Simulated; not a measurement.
**MoTe2/MoTe2 (multilayer of trigonal-prismatic sheets): the gap up the ladder of methods**

Wanted: a ladder of band gaps for MoTe2/MoTe2 (multilayer of trigonal-prismatic sheets), from density functionals to G0W0.

Calculated with an electronic-structure code; density functionals, hybrids and G0W0, plane waves, PAW.

### 1. The starting structure

The cell holds 6 atoms: 2 Mo and 4 Te. Cell: a = 3.439 Å, b = 3.439 Å, c = 43.800 Å, α = 90.0°, β = 90.0°, γ = 120.0°. Regions: layer 1 (MoTe2), 3 atoms (1 Mo and 2 Te); layer 2 (MoTe2), 3 atoms (1 Mo and 2 Te). Vacuum lies along c.

The structure was relaxed with PBEsol-D3(BJ). In the band run's own cell and settings the largest force is 0.11 eV/Å. The runs that relaxed it are not among those shown. Spin-orbit coupling is left out unless a step names it. The default PAW set here is soft_2. Its files were made with PBE. The Coulomb interaction is cut off across the vacuum.

### 2. PBEsol on the 6×6×1 mesh

Levels along a band path and on the mesh show where this functional puts the band edges.

This step: DFT, PBEsol, plane waves, PAW.

input.yaml reads:

```yaml
crystal:
  lattice:
    - [3.4387698212, 0.0, 0.0]
    - [-1.7193849106, 2.9780620229, 0.0]
    - [0.0, 0.0, 43.8]
  atoms:
    - { symbol: Mo, position: [0.3333333333, 0.6666666667, 0.4238334462] }
    - { symbol: Te, position: [0.6666666667, 0.3333333333, 0.4653560059] }
    - { symbol: Te, position: [0.6666666667, 0.3333333333, 0.3824001195] }
    - { symbol: Mo, position: [0.6666666667, 0.3333333333, 0.5761665538] }
    - { symbol: Te, position: [0.3333333333, 0.6666666667, 0.6175998805] }
    - { symbol: Te, position: [0.3333333333, 0.6666666667, 0.5346439941] }
  periodic: [true, true, false]
kpoints:
  mp_grid: { grid: [6, 6, 1] }
  band_path:
    path:
      - [0, 0, 0]
      - [0.5, 0, 0]
      - [0.3333333333333, 0.3333333333333, 0]
      - [0, 0, 0]
    npoints: 10
hamiltonian:
  xc: pbesol
scf:
  occupations: { method: fermi_dirac, width: 0.02 }
  n_extra_bands: 6
output:
  eigenvalues: true
  forces: true
  stress: true
  write_density: true
  write_potential: true
  elf: true
  volumetric_format: npy
```

Started as:

```console
$ dft run input.yaml --threads 3 --pin off --max-ram 92160MiB --backend cuda --events-out ev --progress --plain --runs-dir out --devices 1 --max-vram 13GiB
```

Numbers of over 12 decimals in the logs are rounded to 6 here.

The program printed:

```text
scf.n_extra_bands = 6 over 46 filled bands (N_el = 92.0): the run solves 52 bands
GPUs: using 1 of 1 available (devices: 1).
Engine: dft, x86_64-unknown-linux-gnu
Pseudopotentials: kind: paw
Pseudopotential: Mo, paw, valence charge 14, recommended cutoff 420 eV (normal), Mo.paw
Pseudopotential: Te, paw, valence charge 16, recommended cutoff 420 eV (normal), Te.paw
Functional definition: PBEsol
  exchange = pbesol_x
  correlation = pbesol_c
device memory: the entry about to start is reckoned to put 5.9 GiB on a device that reports 34.7 GiB free (of which the cap on the GPU budget leaves the run 13.0 GiB)
GPU FFT provider: cuFFT
GPU libraries: cuBLAS 13.8.2, cuFFT 12.4.0, cuSOLVER 12.3.4
Crystal: 6 atoms, lattice volume = 448.550 Å³
Basis set: ecut = 420 eV, 8715 PW (Γ), exchange–correlation on 48×48×600 points (8 copies of the dense FFT grid, shifted against one another)
Bands: 52, of which v1, the nominal top of the filled ones, is band 46 counted from 1 (45 counted from 0)
Symmetry: 12 space group operations
Space group: P-3m1 (ITA 164), of the structure as read, at distance tolerance 7.7e-5 Å
k-points: 7 of 36
Non-local potential: Mo, projectors of the file, l = 0: 3, l = 1: 2, l = 2: 2, l = 3: 1
Non-local potential: Te, projectors of the file, l = 0: 2, l = 1: 2, l = 2: 2, l = 3: 2
PAW form: soft (Blöchl's): semilocal exchange-correlation on the pseudo side does not see the compensation charge
PAW frozen core: Mo, regenerated for the run's functional, and the local potential with it (the file was generated under x = pbe(κ = 0.804, μ = 0.219515), c = pbe(β = 0.066725))
PAW frozen core: Te, regenerated for the run's functional, and the local potential with it (the file was generated under x = pbe(κ = 0.804, μ = 0.219515), c = pbe(β = 0.066725))
PAW one-centre angular grid: Mo, 590 points (default); XC on 64 Gauss nodes
PAW one-centre angular grid: Te, 590 points (default); XC on 64 Gauss nodes
Initial density: superposition of atomic densities (neutral atoms: chi_scale 0, normalization atom), corrected by the library's trained network
Initial wavefunctions: pseudopotential atomic-orbital guess
GPU buffer pool allocated for 172800 grid points (all kernels)
GPU transforms: local potential and band sums: pruned to the plane-wave sphere, on 24×24×300
Functional: x = pbesol(κ = 0.804, μ = 0.123457), c = pbesol(β = 0.046)
SCF iter   1: F=—  HF=-37402.564171 eV  |F-HF|=—  |Δ(HF+E_count)|=         —  Δρ=3.48e-3  dr2=1.16e-1  ethr=1.77e-3  ⟨swp⟩=15.6  Hψ=2254  notcnv=0
preconditioner: auto → Resta (q_TF=auto, 2.095 Å⁻¹)  ε∞=3.5  [insulator: Δε(μ)=0.711 eV  Ē_g=6.641 eV  σ=0.020 eV  W_gap=1.00  n_scr=28 (ndim 8)  ℏωp=10.5 eV  f_vac=0.675  D(μ)=0.00/eV (n_scr^D=0)  ε∞_Penn≈3.5  vacuum switching on, ρ_ref=3.2e-3 e/Å³]
SCF iter   2: F=—  HF=-37402.568418 eV  |F-HF|=—  |Δ(HF+E_count)|=   4.25e-3  Δρ=2.16e-3  dr2=1.35e-1  ethr=1.26e-4  ⟨swp⟩=4.1  Hψ=754  notcnv=0  defer=10
SCF iter   3: F=—  HF=-37402.559792 eV  |F-HF|=—  |Δ(HF+E_count)|=   8.63e-3  Δρ=1.21e-3  dr2=6.36e-3  ethr=1.26e-4  ⟨swp⟩=3.1  Hψ=560  notcnv=0  defer=10
SCF iter   4: F=—  HF=-37402.561004 eV  |F-HF|=—  |Δ(HF+E_count)|=   1.21e-3  Δρ=2.43e-4  dr2=1.69e-4  ethr=6.91e-6  ⟨swp⟩=3.7  Hψ=750  notcnv=0  defer=10
SCF iter   5: F=—  HF=-37402.560890 eV  |F-HF|=—  |Δ(HF+E_count)|=   1.14e-4  Δρ=5.62e-5  dr2=3.48e-5  ethr=1.83e-7  ⟨swp⟩=3.6  Hψ=804  notcnv=0  defer=10
SCF iter   6: F=—  HF=-37402.561579 eV  |F-HF|=—  |Δ(HF+E_count)|=   6.90e-4  Δρ=4.97e-5  dr2=3.65e-5  ethr=3.78e-8  ⟨swp⟩=3.9  Hψ=848  notcnv=0  defer=10
SCF iter   7: F=—  HF=-37402.561576 eV  |F-HF|=—  |Δ(HF+E_count)|=   2.94e-6  Δρ=1.56e-5  dr2=2.88e-6  ethr=3.78e-8  ⟨swp⟩=2.6  Hψ=463  notcnv=0  defer=10
SCF iter   8: F=—  HF=-37402.561578 eV  |F-HF|=—  |Δ(HF+E_count)|=   1.29e-6  Δρ=5.70e-6  dr2=3.36e-7  ethr=3.14e-9  ⟨swp⟩=3.0  Hψ=570  notcnv=0  defer=10
SCF iter   9: F=-37402.561578 eV  HF=-37402.561578 eV  |F-HF|=3.32e-8  |Δ(HF+E_count)|=   2.96e-7  Δρ=1.72e-6  dr2=3.06e-8  ethr=1.09e-10  ⟨swp⟩=24.3  Hψ=3767  notcnv=0
SCF 1 converged in 9 iterations: F = -37402.561578 eV  dr2 = 3.06e-8
[...]
device memory: the entry about to start is reckoned to put 4.2 GiB on a device that reports 29.8 GiB free (of which the cap on the GPU budget leaves the run 13.0 GiB)
NSCF: frozen V_eff on 31 k-points
WARN: The output density's exchange-correlation potential varies sharply where the density is thin. Do not read a vacuum level from v_tot or v_xc, or from such a field of the output density. On a cell that repeats whose density bears no net charge and no dipole along the vacuum's axis use v_es (v_loc + v_h of the components); under efield.dipole_correction with no amplitude use v_es + v_field, which holds any externa [...]
SCF converged after 9 iterations
Free energy (F): -37402.561578 eV
Harris-Foulkes:  -37402.561578 eV  (|F-HF|=3.32e-8)
Internal energy: -37402.561578 eV  (E = F + TS)
E sigma→0 (E₀):  -37402.561578 eV
Fermi energy:    -4.227087 eV
--- Per-component energies (eV) ---
  E_band       = -2725.459530
  E_kinetic    = 1615.991773
  E_local      = -506847.759411  (includes V_loc(G=0)·N_el)
  E_nonlocal   = -938.909066
  E_hartree    = 253069.619248
  E_xc         = -862.722665
  E_vxc        = -879.512826  (∫ρ·V_xc dr)
  E_paw        = -24628.896079  (= ΣΔE_a)
  E_vpaw       = -1814.418129  (= ΣTr[D̂ρ^β])
  E_aug_tail   = -0.000620  (compensation charges beyond the density's cutoff)
  E_ewald      = 241188.197382
  E_core_change = 1.917859  (= ΣΔE_core)
  E_smearing   = -0.000000  (= −TS)
  E_closure    = 0.000000  (closes the sum)
  Σ components = -37402.561578   (vs F -37402.561578, Δ=0.00e0)
--- Forces (eV/Å), atoms counted from 1 ---
  atom   1  Mo     0.00000000    -0.00000000    -0.08273944
  atom   2  Te    -0.00000000     0.00000000    -0.04817422
  atom   3  Te    -0.00000000     0.00000000    -0.11179825
  atom   4  Mo     0.00000000     0.00000000     0.08273944
  atom   5  Te     0.00000000    -0.00000000     0.11179825
  atom   6  Te     0.00000000    -0.00000000     0.04817422
  max |Σ_I F_I| component: 1.62e-17 eV/Å
--- 2D stress c σ (N/m, compression-positive) ---
        4.482791       0.000000       0.000000
        0.000000       4.482791       0.000000
        0.000000       0.000000       0.000000
  P = ½ c Tr σ = 4.4828 N/m
--- Band table (eV; the first three rows and the last of 7) ---
  k-point 0: bands = [... 42 lower, -5.6624, -5.6298, -5.6298, -4.5862, -1.6033 (-1.6033°), -1.6033 (-1.6033°), -1.4203, -1.4203, ... 2 higher]
  k-point 1: bands = [... 42 lower, -5.9248, -5.6853, -5.6583, -5.0466, -2.7788, -2.6605, -2.4692, -2.3274, ... 2 higher]
  k-point 2: bands = [... 42 lower, -6.0459, -5.8763, -5.4414, -5.3011, -3.4854, -3.1621, -3.0710, -2.8464, ... 2 higher]
  k-point 6: bands = [... 42 lower, -6.7033, -6.7033, -5.0393, -4.8095, -3.5489, -3.5489, -3.5218, -2.7946, ... 2 higher]
  ° read free of the cell's end (the report's vacuum.weakly_bound_levels)
```

It took 18 s on 1 × NVIDIA H100 80GB HBM3 (shared by 6 runs) with 3 threads of AMD EPYC 7R13 (Zen 3), shared host; peak memory 1.1 GiB.

Reading the cycles: dr2 is the Hartree energy of the density residual (eV), the measure of convergence; HF is the Harris–Foulkes estimate of the energy, which meets the free energy F at convergence.

This step gave:

```
filled bands                    : 46
gap                             : 0.6481 eV
valence top at                  : Γ
conduction bottom at            : k = (0.200, 0.200, 0.000)
least direct gap                : 1.261 eV
cell height                     : 43.8 Å
thickness between outer atoms   : 10.30 Å
ionisation potential (top face) : 4.586 eV
electron affinity (top face)    : 3.938 eV
```

Over mesh and path the gap is 0.648 eV, from k = Γ to k = (0.200, 0.200, 0.000). The least direct gap found is 1.261 eV, at k = (0.333, 0.333, 0.000). On the 6×6×1 mesh alone the same run gives 0.754 eV, so that mesh misses an edge of PBEsol: 0.754 − 0.648 = +0.106 eV. The program's warnings for this run: xc potential rough in thin density.

### 3. PBEsol+SOC on the 6×6×1 mesh

This run has two-component orbitals with spin-orbit coupling.

This step: DFT, PBEsol with spin-orbit coupling, plane waves, PAW.

input.yaml, the sections that differ from step 2:

```yaml
kpoints:
  mp_grid: { grid: [6, 6, 1] }
  band_path:
    path:
      - [0.0, 0.0, 0.0]
      - [0.5, 0.0, 0.0]
      - [0.3333333333, 0.3333333333, 0.0]
      - [0.2, 0.2, 0.0]
    npoints: 1
scf:
  occupations: { method: fermi_dirac, width: 0.02 }
  n_extra_bands: 12
magnetization:
  noncollinear: true
  spin_orbit: true
output:
  eigenvalues: true
  forces: true
  stress: true
# crystal, hamiltonian: as in step 2
```

The program printed:

```text
[...]
GPUs: using 1 of 1 available (devices: 1).
[...]
non-collinear run that drives no moment, with spin-orbit: no starting moment large enough to seed its density (crystal.atoms[].spin), no starting occupations that ask for one, no magnetisation constraint and no magnetic field, so the semilocal B_xc is pinned to zero
[...]
GPU FFT provider: cuFFT
GPU libraries: cuBLAS 13.8.2, cuFFT 12.4.0, cuSOLVER 12.3.4
Crystal: 6 atoms, lattice volume = 448.550 Å³
Basis set: ecut = 420 eV, 8715 PW (Γ), exchange–correlation on 48×48×600 points (8 copies of the dense FFT grid, shifted against one another)
Bands: 104, of which v1, the nominal top of the filled ones, is band 92 counted from 1 (91 counted from 0)
Symmetry: 12 space group operations + 12 with time reversal
[...]
k-points: 7 of 36
[...]
atom   4  Mo    -0.00000000     0.00000000     0.08324009
  atom   5  Te     0.00000000    -0.00000000     0.12394118
  atom   6  Te     0.00000000    -0.00000000     0.03672605
  max |Σ_I F_I| component: 2.08e-17 eV/Å
--- 2D stress c σ (N/m, compression-positive) ---
        4.577160       0.000000       0.000000
        0.000000       4.577160       0.000000
        0.000000       0.000000       0.000000
  P = ½ c Tr σ = 4.5772 N/m
--- Band table (eV; the first three rows and the last of 7) ---
  k-point 0: bands = [... 88 lower, -5.4997, -5.4997, -4.5719, -4.5719, -1.9357 (-1.9357°), -1.9357 (-1.9357°), -1.7709 (-1.7709°), -1.7709 (-1.7709°), ... 8 higher]
  k-point 1: bands = [... 88 lower, -5.5489, -5.5489, -5.0193, -5.0193, -2.8014, -2.8014, -2.6915, -2.6915, ... 8 higher]
  k-point 2: bands = [... 88 lower, -5.3928, -5.3928, -5.2645, -5.2645, -3.4627, -3.4627, -3.1616, -3.1616, ... 8 higher]
  k-point 6: bands = [... 88 lower, -5.0575, -5.0575, -4.7495, -4.7495, -3.5599, -3.5599, -3.5563, -3.5563, ... 8 higher]
  ° read free of the cell's end (the report's vacuum.weakly_bound_levels)
[key lines of the parts left out:]
SCF converged after 10 iterations
Magnetization: |M| = 0.0000 μB,  M = (+0.0000, +0.0000, +0.0000) μB
Free energy (F): -37415.448905 eV
Fermi energy:    -4.208622 eV
```

Run time: 8.3 s. Hardware: 1 × NVIDIA H100 80GB HBM3 (shared by 6 runs) with 3 threads; peak memory 1.2 GiB; 13 s of CPU time.

Numbers from this step:

* gap: 0.6567 eV
* valence top at: Γ
* conduction bottom at: k = (0.200, 0.200, 0.000)
* least direct gap: 1.190 eV
* cell height: 43.8 Å
* thickness between outer atoms: 10.30 Å
* ionisation potential (top face): 4.572 eV
* electron affinity (top face): 3.915 eV

Over mesh and listed points the gap is 0.657 eV, from k = Γ to k = (0.200, 0.200, 0.000). The least direct gap found is 1.190 eV, at k = (0.333, 0.333, 0.000). On the 6×6×1 mesh alone the same run gives 0.762 eV, so that mesh misses an edge of PBEsol+SOC: 0.762 − 0.657 = +0.105 eV. PBEsol+SOC against PBEsol: 0.657 − 0.648 = +0.009 eV, with the same mesh, set of files (read in its fully relativistic form for the spin-orbit run) and cutoff, and both edges at the same k points. The spin-orbit run sees mesh and listed points alone, so its gap is an upper bound: the coupling can move an edge off these points, and the change over the zone, its sign included where it is small, is not known.

### 4. HSE06 on the 6×6×1 mesh

HSE06 mixes in a quarter of exact exchange at short range.

This step: DFT, HSE06, plane waves, PAW.

Edit input.yaml of step 3 so:

```diff
@@ -23,12 +23,7 @@
 hamiltonian:
-  xc: pbesol
+  xc: hse06
 scf:
-  occupations: { method: fermi_dirac, width: 0.02 }
-  n_extra_bands: 12
-magnetization:
-  noncollinear: true
-  spin_orbit: true
+  occupations: { method: fixed }
+  n_extra_bands: 6
 output:
   eigenvalues: true
-  forces: true
-  stress: true
```

The program printed:

```text
[...]
GPUs: using 1 of 1 available (devices: 1).
[...]
davidson cushion auto → on  (no smearing: the cushion is to keep the highest requested band from converging to the state above it; pin scf.eigensolver.cushion to override)
[...]
GPU FFT provider: cuFFT
GPU libraries: cuBLAS 13.8.2, cuFFT 12.4.0, cuSOLVER 12.3.4
Crystal: 6 atoms, lattice volume = 448.550 Å³
Basis set: ecut = 420 eV, 8715 PW (Γ)
[...]
k-point 0: bands = [... 42 lower, -6.0483, -6.0090, -6.0090, -4.8303, -1.2605, -1.2605, -1.0561, -1.0561, ... 2 higher]
  k-point 1: bands = [... 42 lower, -6.3454, -6.0885, -6.0438, -5.3568, -2.4864, -2.3643, -2.1377, -2.0119, ... 2 higher]
  k-point 2: bands = [... 42 lower, -6.4715, -6.2854, -5.8348, -5.6764, -3.2438, -2.8979, -2.8490, -2.6043, ... 2 higher]
  k-point 6: bands = [... 42 lower, -7.2689, -7.2689, -5.2983, -5.0510, -3.3259, -3.3259, -3.3121, -2.5009, ... 2 higher]
  the weakly bound empty levels are not read free of the cell's end (exact_exchange)
[key lines of the parts left out:]
Free energy (F): -37854.966626 eV
Fermi energy:    -4.830252 eV
```

It took 45 s on 1 × NVIDIA H100 80GB HBM3 (shared by 6 runs) with 3 threads; peak memory 2 GiB; 70 s of CPU time.

This step gave:

| Item | Value |
| --- | --- |
| gap | 1.051 eV |
| valence top at | Γ |
| conduction bottom at | k = (0.200, 0.200, 0.000) |
| least direct gap | 1.725 eV |
| ionisation potential (top face) | 4.830 eV |
| electron affinity (top face) | 3.779 eV |
| exact-exchange fraction | 0.25 |

Over mesh and listed points the gap is 1.051 eV, from k = Γ to k = (0.200, 0.200, 0.000). The least direct gap found is 1.725 eV, at k = (0.333, 0.333, 0.000). On the 6×6×1 mesh alone the same run gives 1.172 eV, so that mesh misses an edge of HSE06: 1.172 − 1.051 = +0.121 eV. HSE06 against PBEsol: 1.051 − 0.648 = +0.403 eV, with the same mesh, files and cutoff, and both edges at the same k points.

### 5. G0W0@PBEsol, 9×9×1 mesh, 596 empty bands, screening to 70 eV

G0W0 replaces the xc potential by a self-energy built once from the orbitals of the start. Levels are corrected in the window of bands that the input names, at points of the mesh.

This step: G0W0 on PBEsol, plane waves, PAW.

Edit input.yaml of step 4 so:

```diff
@@ -14,16 +14,13 @@
 kpoints:
-  mp_grid: { grid: [6, 6, 1] }
-  band_path:
-    path:
-      - [0.0, 0.0, 0.0]
-      - [0.5, 0.0, 0.0]
-      - [0.3333333333, 0.3333333333, 0.0]
-      - [0.2, 0.2, 0.0]
-    npoints: 1
+  mp_grid: { grid: [9, 9, 1] }
 hamiltonian:
-  xc: hse06
+  xc: pbesol
 scf:
   occupations: { method: fixed }
-  n_extra_bands: 6
-output:
-  eigenvalues: true
+  convergence: { dr2_threshold: 1.0e-10 }
+gw:
+  n_empty_bands: 596
+  ecut_chi: 70.0
+  qp_bands: [v2, c2]
+  qp_kpoints: band_edges
+  screening: { model: contour_deformation }
```

The program printed:

```text
GPUs: using 1 of 1 available (devices: 1).
[...]
GPU FFT provider: cuFFT
GPU libraries: cuBLAS 13.8.2, cuFFT 12.4.0, cuSOLVER 12.3.4
Crystal: 6 atoms, lattice volume = 448.550 Å³
Basis set: ecut = 420 eV, 8715 PW (Γ)
Bands: 56, of which v1, the nominal top of the filled ones, is band 46 counted from 1 (45 counted from 0)
Symmetry: 12 space group operations
[...]
k-points: 12 of 81
[...]
3    48     -3.1626   -13.7411    -3.9285   -18.2533  0.7111    -2.5648    -2.5789  root
[...]
11    45     -5.0415   -17.6734     0.4209   -17.4451  0.7122    -4.8497    -4.8489  root
    11    46     -4.8118   -18.1853     0.2667   -18.1598  0.7120    -4.5717    -4.5706  root
    11    47     -3.5490   -15.3820    -3.8123   -19.8557  0.7056    -2.8724    -2.8876  root
    11    48     -3.5490   -15.3820    -3.8123   -19.8557  0.7056    -2.8724    -2.8876  root
[key lines of the parts left out:]
SCF converged after 13 iterations
Free energy (F): -37402.562149 eV
Fermi energy:    -4.585876 eV
```

Run time: 5.2 min. Hardware: 1 × NVIDIA H100 80GB HBM3 (shared by 6 runs) with 3 threads; peak memory 3.3 GiB.

This step gave:

| Quantity | Value |
| --- | --- |
| bands summed | 642 |
| plane waves in the screening matrix | 629 |
| G0W0 gap over the corrected points | 1.153 eV |
| k of the valence top | 0, 0, 0 |
| k of the conduction bottom | 0.2222, 0.2222, 0 |
| starting gap on the mesh | 0.7376 eV |
| Z at the valence top | 0.7347 |
| Z at the conduction bottom | 0.7261 |
| least direct G0W0 gap over the corrected points | 1.683 eV |

Over 10 of 12 irreducible mesh points the G0W0 gap is 1.153 eV, from k = Γ to k = (0.222, 0.222, 0.000). The PBEsol gap of this run on the mesh is 0.738 eV. The two states that bound the G0W0 gap lie that far apart at the start, so the correction of the gap is 1.153 − 0.738 = +0.415 eV. The program's warnings for this run: eigensolver not converged.

[end of part 1 of 2]

[Paths, hosts, dates, memory and timing lines, banners, echoed tables and standing remarks are left out of the program output.]

[Logs are printed without paths, hosts, clocks, repeated set-up lines and the standing remarks that a program may print on its own settings, such as how far it seeks lower states.]

[Runs of the session that timed out or met a known fault of the program may be left out.]

[Cells called generated may have been cut or substituted from an entry of the Crystallography Open Database or the Materials Project.]

[Hosts, paths, dates, database ids (printed as entryN), source tags and the programs' standing remarks are cut or masked in the printed files.]
